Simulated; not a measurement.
# Honeycomb AlP monolayer in a perpendicular field, part 2 of 2

Aim: how the honeycomb AlP monolayer screens a field along its normal, and what the field does to its bands. A positive field points along +c.

Plane-wave DFT, PBE-D3(BJ), built-in PAW.

So far, gap on the k-mesh (eV): step 2 (relaxation) 2.35.

### Step 3. Atoms held, field 0

A sawtooth potential applies the field, turning back in the middle of the vacuum. With the dipole correction the typed value is the field outside the slab. The induced dipole is small, so the SCF threshold is tight.

The cell differs from the one that the last finished run ended in (c 31.600 → 18.002 Å).

Contents of input.yaml:

```yaml
crystal:
  lattice:
    - [3.9273299039, 0.0, 0.0]
    - [-1.9636649519, 3.4011674658, 0.0]
    - [0.0, 0.0, 18.0021894927]
  atoms:
    - { symbol: P, position: [0.6666666667, 0.3333333333, 0.4999391882] }
    - { symbol: Al, position: [0.3333333333, 0.6666666667, 0.5000608118] }
kpoints:
  mp_grid: { grid: [12, 12, 1] }
  band_path:
    path: [[0, 0, 0], [0.5, 0, 0], [0.33333333, 0.33333333, 0], [0, 0, 0]]
    npoints: 16
hamiltonian:
  xc: pbe
  dispersion: d3bj
scf:
  occupations: { method: fermi_dirac, width: 0.02585 }
  convergence: { dr2_threshold: 1.0e-10 }
efield:
  axis: 3
  dipole_correction: true
  ramp_position: 0.97
  ramp_width: 0.06
  amplitude: 0
output:
  dos: { projected: true, e_range: [-6, 5] }
  write_potential: true
  write_density: true
  volumetric_format: npy
  elf: true
```

Launch:

```bash
dft run input.yaml --threads 2 --pin off --max-ram 3072MiB --backend cpu --events-out ev --progress --plain --runs-dir out
```

Numbers of over 12 decimals in the logs are rounded to 6 here.

The log of the run:

```text
[...]
Crystal: 2 atoms, lattice volume = 240.464 Å³
Basis set: ecut = 420 eV, 4765 PW (Γ)
Bands: 8, of which v1, the nominal top of the filled ones, is band 4 counted from 1 (3 counted from 0)
Symmetry: 6 space group operations
[...]
k-points: 19 of 144 (time reversal used)
[...]
SCF iter   1: F=—  HF=-1293.649320 eV  |F-HF|=—  |Δ(HF+E_count)|=         —  Δρ=1.78e-3  dr2=1.74e-2  ethr=1.77e-3  p=0.000 e·Å  D=3.70e-4 V/Å  ΔV_dip=-0.01 eV  dr2_dipole=4.69e-8  V_vac-E_F(+/−)=3.88/3.88 eV  ⟨swp⟩=9.3  Hψ=1748  notcnv=0
efield: sawtooth ramp at fractional position 0.9700 (set: `efield.ramp_position`, or a place that a band, a saddle search or an elastic batch's reference lends), width 0.0600; the density the first Hamiltonian is built on has a dipole p = 0.000 e·Å; the dipole correction subtracts the counter field D = 3.70e-4 V/Å, which shifts the + side's vacuum level by -0.01 eV against the − side's; the planar-averaged density in the ramp window peaks in size at 1.3e-5 e/Å³
[...]
SCF iter   2: F=—  HF=-1293.645757 eV  |F-HF|=—  |Δ(HF+E_count)|=   3.56e-3  Δρ=5.85e-4  dr2=1.32e-3  ethr=2.17e-4  p=0.000 e·Å  D=2.37e-4 V/Å  ΔV_dip=-0.00 eV  dr2_dipole=7.19e-8  V_vac-E_F(+/−)=4.10/4.11 eV  ⟨swp⟩=3.2  Hψ=459  notcnv=0
[...]
SCF iter   9: F=-1293.646045 eV  HF=-1293.646045 eV  |F-HF|=4.55e-13  |Δ(HF+E_count)|=  6.48e-11  Δρ=1.78e-8  dr2=1.12e-12  ethr=1.25e-12  p=0.000 e·Å  D=3.26e-4 V/Å  ΔV_dip=-0.01 eV  dr2_dipole=3.11e-14  V_vac-E_F(+/−)=4.18/4.19 eV  ⟨swp⟩=4.5  Hψ=625  notcnv=0
SCF 1 converged in 9 iterations: F = -1293.646045 eV  dr2 = 1.12e-12
[...]
NSCF: frozen V_eff on 49 k-points
efield: sawtooth ramp at fractional position 0.9700 (kept from the solve that this one continues, or follows in the run), width 0.0600; the density the first Hamiltonian is built on has a dipole p = 0.000 e·Å; the dipole correction subtracts the counter field D = 3.26e-4 V/Å, which shifts the + side's vacuum level by -0.01 eV against the − side's; the planar-averaged density in the ramp window peaks in size at 1.5e-8 e/Å³
[...]
SCF converged after 9 iterations
Free energy (F): -1293.646045 eV
[...]
Internal energy: -1293.646045 eV  (E = F + TS)
E sigma→0 (E₀):  -1293.646045 eV
Fermi energy:    -2.404544 eV
Dipole field:    D = 0.000325 V/Å  (p = 0.000432 e·Å, saw-weighted, corrected)
Work function:   Φ+ = 4.1817 eV   Φ− = 4.1876 eV
Levels:          The Fermi level and band energies are counted from a zero that moves with the ramp; work functions are not
[...]
--- Band table (eV; the first three rows and the last of 19) ---
[...]
```

Run time: 5.3 s. Hardware: 2 threads of Arm Neoverse V2, shared host; peak memory 0.38 GiB.

The column dr2 measures how far the density is from self-consistency, as an energy; F and HF (Harris–Foulkes) agree once it is small.

Numbers from this step:

- dipole along the normal: 4.32e-4 e·Å
- gap along the path: 2.349 eV
- smallest direct gap along the path: 2.656 eV
- ionisation energy, upper face: 5.350 eV
- electron affinity, upper face: 3.001 eV
- gap, the smaller of path and mesh: 2.349 eV

Running mean over a fixed 2.7 Å (it still follows the layers) of the planar mean; the ramp of the sawtooth is left out. The electron's electrostatic potential energy less the Fermi level by z:

z (Å), electron's electrostatic potential energy less the Fermi level (eV) and a bar from the least value:
```
      3.0       4.19 ##############################
      3.5       4.19 ##############################
      4.0       4.19 ##############################
      4.5       4.19 ##############################
      5.0       4.18 ##############################
      5.5       4.16 ##############################
      6.0       4.09 ##############################
      6.5       3.81 #############################
      7.0       2.80 #########################
      7.5       0.35 #################
      8.0      -2.55 #######
      8.5      -4.29 #
      9.0      -4.69 
      9.5      -4.30 #
     10.0      -2.56 #######
     10.5       0.34 #################
     11.0       2.79 #########################
     11.5       3.81 #############################
     12.0       4.08 ##############################
     12.5       4.16 ##############################
     13.0       4.18 ##############################
     13.5       4.18 ##############################
     14.0       4.18 ##############################
     14.5       4.18 ##############################
     15.0       4.18 ##############################
```

The density of states has structure finer than the step of the table below, so its rows give means over 0.25 eV, whole bins alone (the curve runs from -6 to 3.07 eV). Peaks (eV: height): -3.020: 2.47, -2.750: 3.14, -2.470: 2.51, -1.480: 3.66, 1.550: 6.32.

The density of states by energy, zero at the Fermi level of the run, which the smearing sets inside the gap; means over each step:

energy (eV), density of states (states/eV a cell) and a bar:
```
    -5.75       0.75 #########
    -5.50       0.55 ######
    -5.25       0.48 ######
    -5.00       0.41 #####
    -4.75       0.36 ####
    -4.50       0.76 #########
    -4.25       0.80 #########
    -4.00       0.88 ##########
    -3.75       0.96 ###########
    -3.50       1.11 #############
    -3.25       1.76 ####################
    -3.00       1.55 ##################
    -2.75       1.84 #####################
    -2.50       1.69 ####################
    -2.25       1.48 #################
    -2.00       0.98 ###########
    -1.75       1.24 ##############
    -1.50       1.95 #######################
    -1.25       0.85 ##########
    -1.00       0.00 
    -0.75       0.00 
    -0.50       0.00 
    -0.25       0.00 
     0.00       0.00 
     0.25       0.00 
     0.50       0.00 
     0.75       0.00 
     1.00       0.00 
     1.25       0.39 #####
     1.50       2.51 #############################
     1.75       2.58 ##############################
     2.00       2.23 ##########################
     2.25       1.58 ##################
     2.50       1.14 #############
     2.75       0.93 ###########
```

Layers: AlP from below. The projected DOS per atom by energy from the Fermi level; read off at these points:

| energy from the Fermi level (eV) | projected DOS per atom (states/eV) |
| --- | --- |
| -5.96 | 0.452 |
| -5.69 | 0.353 |
| -5.33 | 0.248 |
| -5.06 | 0.216 |
| -4.70 | 0.171 |
| -4.43 | 0.424 |
| -4.07 | 0.418 |
| -3.80 | 0.469 |
| -3.44 | 0.567 |
| -3.17 | 0.974 |
| -2.90 | 0.496 |
| -2.81 | 1.19 |
| -2.54 | 0.857 |
| -2.45 | 1.07 |
| -2.27 | 0.722 |
| -1.91 | 0.508 |
| -1.64 | 0.709 |
| -1.46 | 1.25 |
| -1.28 | 0.643 |
| -1.01 | 0 |
| -0.65 | 0 |
| -0.38 | 0 |
| -0.02 | 0 |
| 0.25 | 0 |
| 0.52 | 0 |
| 0.88 | 0 |
| 1.15 | 0.00323 |
| 1.51 | 1.49 |
| 1.60 | 1.59 |
| 1.78 | 1.08 |
| 2.14 | 0.873 |
| 2.41 | 0.528 |
| 2.77 | 0.359 |
| 3.04 | 0.503 |

The electronic bands at the labelled points (eV, zero at the Fermi level of the run, which the smearing sets inside the gap):

| point | band 2 | band 3 | band 4 | band 5 | band 6 | band 7 | band 8 |
| --- | --- | --- | --- | --- | --- | --- | --- |
| Γ | -3.07 | -2.11 | -2.11 | 1.22 | 3.25 | 3.40 | 3.40 |
| halfway | -4.59 | -2.69 | -2.48 | 1.79 | 3.40 | 3.59 | 4.95 |
| M | -6.45 | -3.11 | -1.48 | 1.18 | 1.45 | 5.67 | 6.13 |
| halfway | -6.34 | -3.97 | -1.35 | 1.51 | 2.63 | 5.05 | 5.70 |
| K | -6.23 | -4.67 | -1.17 | 1.50 | 4.23 | 4.75 | 5.16 |
| halfway | -4.89 | -3.20 | -2.29 | 2.89 | 3.10 | 3.37 | 4.30 |
| Γ | -3.07 | -2.11 | -2.11 | 1.22 | 3.25 | 3.40 | 3.40 |

The electronic bands as a text plot (rows in eV, shown from -6.4 to 3.4 only):

```
    3.2 |++++++++   +                            ++++++++++++++++
    2.8 |            +             ++              ++++
    2.4 |             ++          +              ++    +++
    2.0 |    +++++++    ++       +             ++         +++
    1.6 |  ++       +++++ +++++++++++++++++++++              ++
    1.1 |++              ++++++                                ++
    0.7 |
    0.3 |
   -0.1 |
   -0.5 |
   -0.9 |
   -1.3 |                   *******************
   -1.7 |               ****                   ****
   -2.1 |******     ****                           ***      *****
   -2.6 |  **  *****                                  ****** **
   -3.0 |*******    ***********                       *   *******
   -3.4 |      *               ***                 ***    **
   -3.8 |       *                 **            ***      *
   -4.2 |        **                 **       ***       **
   -4.6 |          *                  *******         *
   -5.0 |           *                               **
   -5.4 |            ***                         ***
   -5.8 |               *                      **
   -6.2 |                **********************
         Γ                   M           K                      Γ
```

ELF in the ca plane at fractional y = 0.333, with atoms of P within 0.2 Å of it. It is the smooth field of the valence electrons, not physical close to the nuclei.

Values, 5 rows by 16 columns, each cell a mean:
```
0.00 0.00 0.00 0.00 0.00 0.07 0.47 0.79 0.78 0.56 0.11 0.00 0.00 0.00 0.00 0.00
0.00 0.00 0.00 0.00 0.01 0.14 0.63 0.57 0.43 0.70 0.21 0.01 0.00 0.00 0.00 0.00
0.00 0.00 0.00 0.00 0.00 0.08 0.50 0.78 0.76 0.59 0.12 0.01 0.00 0.00 0.00 0.00
0.00 0.00 0.00 0.00 0.00 0.01 0.16 0.50 0.53 0.22 0.02 0.00 0.00 0.00 0.00 0.00
0.00 0.00 0.00 0.00 0.00 0.01 0.14 0.46 0.49 0.19 0.02 0.00 0.00 0.00 0.00 0.00
```
Columns run along c (18.0 Å), rows up along a (3.9 Å). Atoms in or near the plane, at fractional coordinates: P at (0.50, 0.67).

Electrostatic potential energy in the ca plane at fractional y = 0.333, with atoms of P within 0.2 Å of it. With pseudopotentials it is smooth inside the atoms' cores, unlike the true potential.

Values in eV, 5 rows by 16 columns, each cell a mean:
```
  2   2   2   2   2   2   2  -8 -10   1   2   2   2   2   2   2
  2   2   2   2   2   2   1 -14 -17   0   2   2   2   2   2   2
  2   2   2   2   2   2   2  -9 -11   1   2   2   2   2   2   2
  2   2   2   2   2   2   1  -3  -4   1   2   2   2   2   2   2
  2   2   2   2   2   2   1  -3  -4   1   2   2   2   2   2   2
```
Columns run along c (18.0 Å; values clipped at the 3rd and 97th percentile), rows up along a (3.9 Å). Atoms in or near the plane, at fractional coordinates: P at (0.50, 0.67).

Valence density in the ca plane at fractional y = 0.333, with atoms of P within 0.2 Å of it. It is the smooth field of the valence electrons, not physical close to the nuclei.

Values in e/Å³, 5 rows by 16 columns, each cell a mean:
```
0.00 0.00 0.00 0.00 0.00 0.00 0.04 0.40 0.47 0.07 0.00 0.00 0.00 0.00 0.00 0.00
0.00 0.00 0.00 0.00 0.00 0.00 0.06 0.45 0.44 0.11 0.00 0.00 0.00 0.00 0.00 0.00
0.00 0.00 0.00 0.00 0.00 0.00 0.04 0.42 0.50 0.07 0.00 0.00 0.00 0.00 0.00 0.00
0.00 0.00 0.00 0.00 0.00 0.00 0.02 0.14 0.17 0.03 0.00 0.00 0.00 0.00 0.00 0.00
0.00 0.00 0.00 0.00 0.00 0.00 0.02 0.13 0.16 0.03 0.00 0.00 0.00 0.00 0.00 0.00
```
Columns run along c (18.0 Å), rows up along a (3.9 Å). Atoms in or near the plane, at fractional coordinates: P at (0.50, 0.67).

The gap is 2.35 eV, with the valence edge 5.35 eV and the conduction edge 3.00 eV under the upper vacuum level.

### Step 4. Single point, field 0.1 V/Å

Changes to input.yaml since step 3:

```diff
@@ -24,5 +24,4 @@
   ramp_width: 0.06
-  amplitude: 0
+  amplitude: 0.1
 output:
-  dos: { projected: true, e_range: [-6, 5] }
   write_potential: true
@@ -30,2 +29 @@
   volumetric_format: npy
-  elf: true
```

The log of the run:

```text
[...]
Crystal: 2 atoms, lattice volume = 240.464 Å³
Basis set: ecut = 420 eV, 4765 PW (Γ)
Bands: 8, of which v1, the nominal top of the filled ones, is band 4 counted from 1 (3 counted from 0)
Symmetry: 6 space group operations
[...]
k-points: 19 of 144 (time reversal used)
[...]
Free energy (F): -1293.647215 eV
[...]
Internal energy: -1293.647215 eV  (E = F + TS)
E sigma→0 (E₀):  -1293.647215 eV
Fermi energy:    -2.405234 eV
Dipole field:    D = 0.017279 V/Å  (p = 0.022962 e·Å, saw-weighted, corrected)
Work function:   not extracted (applied field tilts the vacuum); planar V_es + V_field profile in the machine report
[...]
--- Band table (eV; the first three rows and the last of 19) ---
[...]
[key lines of the parts left out:]
SCF converged after 10 iterations
```

The job ended after 5.5 s (2 threads; peak memory 0.35 GiB; 10 s of CPU time).

The dipole is 0.0230 e·Å, and the gap 2.349 eV.

### Step 5. Single point, field -0.1 V/Å

Changes to input.yaml since step 4:

```diff
@@ -24,3 +24,3 @@
   ramp_width: 0.06
-  amplitude: 0.1
+  amplitude: -0.1
 output:
```

The log of the run:

```text
[...]
Crystal: 2 atoms, lattice volume = 240.464 Å³
Basis set: ecut = 420 eV, 4765 PW (Γ)
Bands: 8, of which v1, the nominal top of the filled ones, is band 4 counted from 1 (3 counted from 0)
Symmetry: 6 space group operations
[...]
k-points: 19 of 144 (time reversal used)
[...]
Free energy (F): -1293.647128 eV
[...]
Internal energy: -1293.647128 eV  (E = F + TS)
E sigma→0 (E₀):  -1293.647128 eV
Fermi energy:    -2.405319 eV
Dipole field:    D = -0.016630 V/Å  (p = -0.022099 e·Å, saw-weighted, corrected)
Work function:   not extracted (applied field tilts the vacuum); planar V_es + V_field profile in the machine report
[...]
--- Band table (eV; the first three rows and the last of 19) ---
[...]
[key lines of the parts left out:]
SCF converged after 10 iterations
```

Run time: 5.6 s. Hardware: 2 threads; peak memory 0.35 GiB.

The dipole is -0.0221 e·Å, and the gap 2.349 eV.

### Step 6. Response, atoms held

This step: plane-wave DFT, PBE-D3(BJ), built-in PAW; response to a field along the normal, atoms held.

The dipoles give the slope, and the difference of two potentials shows where the field is screened.

Numbers from this step:

```
equivalent conductor thickness p/(ε₀AE) : 3.052 Å
distance between the outer atoms        : 0.002189 Å
```

Table of dipole of the cell by applied field:

| applied field (V/Å) | dipole of the cell (e·Å) |
| --- | --- |
| -0.1000 | -0.0221 |
| 0.0000 | 4.3e-4 |
| 0.1000 | 0.0230 |

Local field over the applied field, running mean. From the potentials at -0.1 and 0.1 V/Å; running mean over 2.5 Å. Table of local field over applied field by z:

z (Å), local field over applied field and a bar from the least value:
```
      4.5      0.996 ##############################
      5.0      0.989 ##############################
      5.5      0.971 #############################
      6.0      0.927 ############################
      6.5      0.834 ########################
      7.0      0.680 ###################
      7.5      0.496 #############
      8.0      0.324 #######
      8.5      0.177 ##
      9.0      0.115 
      9.5      0.176 ##
     10.0      0.323 #######
     10.5      0.495 #############
     11.0      0.679 ###################
     11.5      0.833 ########################
     12.0      0.926 ############################
     12.5      0.971 #############################
     13.0      0.989 ##############################
     13.5      0.996 ##############################
```

Electrons, planar mean, per unit field. The induced electron density by z:

| z (Å) | induced electron density (e/Å³ per V/Å) |
| --- | --- |
| 4.03 | 5.2e-6 |
| 4.32 | 1.0e-5 |
| 4.61 | 2.0e-5 |
| 4.90 | 3.8e-5 |
| 5.04 | 5.2e-5 |
| 5.33 | 9.7e-5 |
| 5.62 | 1.7e-4 |
| 5.90 | 3.1e-4 |
| 6.19 | 5.3e-4 |
| 6.48 | 8.8e-4 |
| 6.77 | 0.00142 |
| 7.06 | 0.00218 |
| 7.20 | 0.00261 |
| 7.49 | 0.00342 |
| 7.78 | 0.00375 |
| 8.06 | 0.00305 |
| 8.35 | 0.00128 |
| 8.64 | -2.4e-4 |
| 8.93 | -1.8e-4 |
| 9.07 | 1.8e-4 |
| 9.36 | 2.5e-4 |
| 9.65 | -0.00128 |
| 9.94 | -0.00305 |
| 10.23 | -0.00375 |
| 10.51 | -0.00342 |
| 10.80 | -0.00261 |
| 10.95 | -0.00218 |
| 11.23 | -0.00142 |
| 11.52 | -8.8e-4 |
| 11.81 | -5.3e-4 |
| 12.10 | -3.1e-4 |
| 12.39 | -1.7e-4 |
| 12.67 | -9.7e-5 |
| 12.96 | -5.2e-5 |
| 13.11 | -3.8e-5 |
| 13.39 | -2.0e-5 |
| 13.68 | -1.0e-5 |
| 13.97 | -5.2e-6 |

The smaller of the gaps on the path and on the k-mesh, counted as 0 under 0.03 eV. The gap stays at 2.35 eV for applied field from -0.1 to 0.1 V/Å.

By hand: between -0.1 and 0.1 V/Å the dipole changes by 0.04506 e·Å, a slope of 0.2253 e·Å²/V. A perfect conductor of thickness t has p = ε₀AEt, so t = 180.95 × 0.2253 / 13.358 = 3.05 Å (e/ε₀ = 180.95 V·Å, A in Å²).

The induced dipole is that of a conductor 3.05 Å thick.

### Step 7. Results

- gap without field: 2.35 eV
- ionisation energy, upper face: 5.35 eV
- electron affinity, upper face: 3.00 eV
- equivalent conductor thickness, atoms held: 3.05 Å

The induced dipole equals that of a perfect conductor 3.05 Å thick, for a flat layer of atoms; an out-of-plane ε follows only once a thickness t is chosen, by 1 − 1/ε = 3.05 Å / t. The gap stays within 0.01 eV of 2.35 eV over the fields run, up to 0.1 V/Å in size. Semilocal functionals give gaps that are too small, and excitons are not included.

[Logs are printed without paths, hosts, clocks, repeated set-up lines and the standing remarks that a program may print on its own settings, such as how far it seeks lower states.]

[Hosts, paths, dates, database ids (printed as entryN), source tags and the programs' standing remarks are cut or masked in the printed files.]

[Maps of the electrostatic potential energy from the program leave out the sawtooth potential of an applied field or a dipole correction, so their vacuum need not be flat; planar profiles and work functions include it.]

[The density of states shown here was stored with 400 of the rows of the run's finer table, so its peaks can read low, often by over a quarter, or be missed, and its means over a window can be off by a tenth or more.]
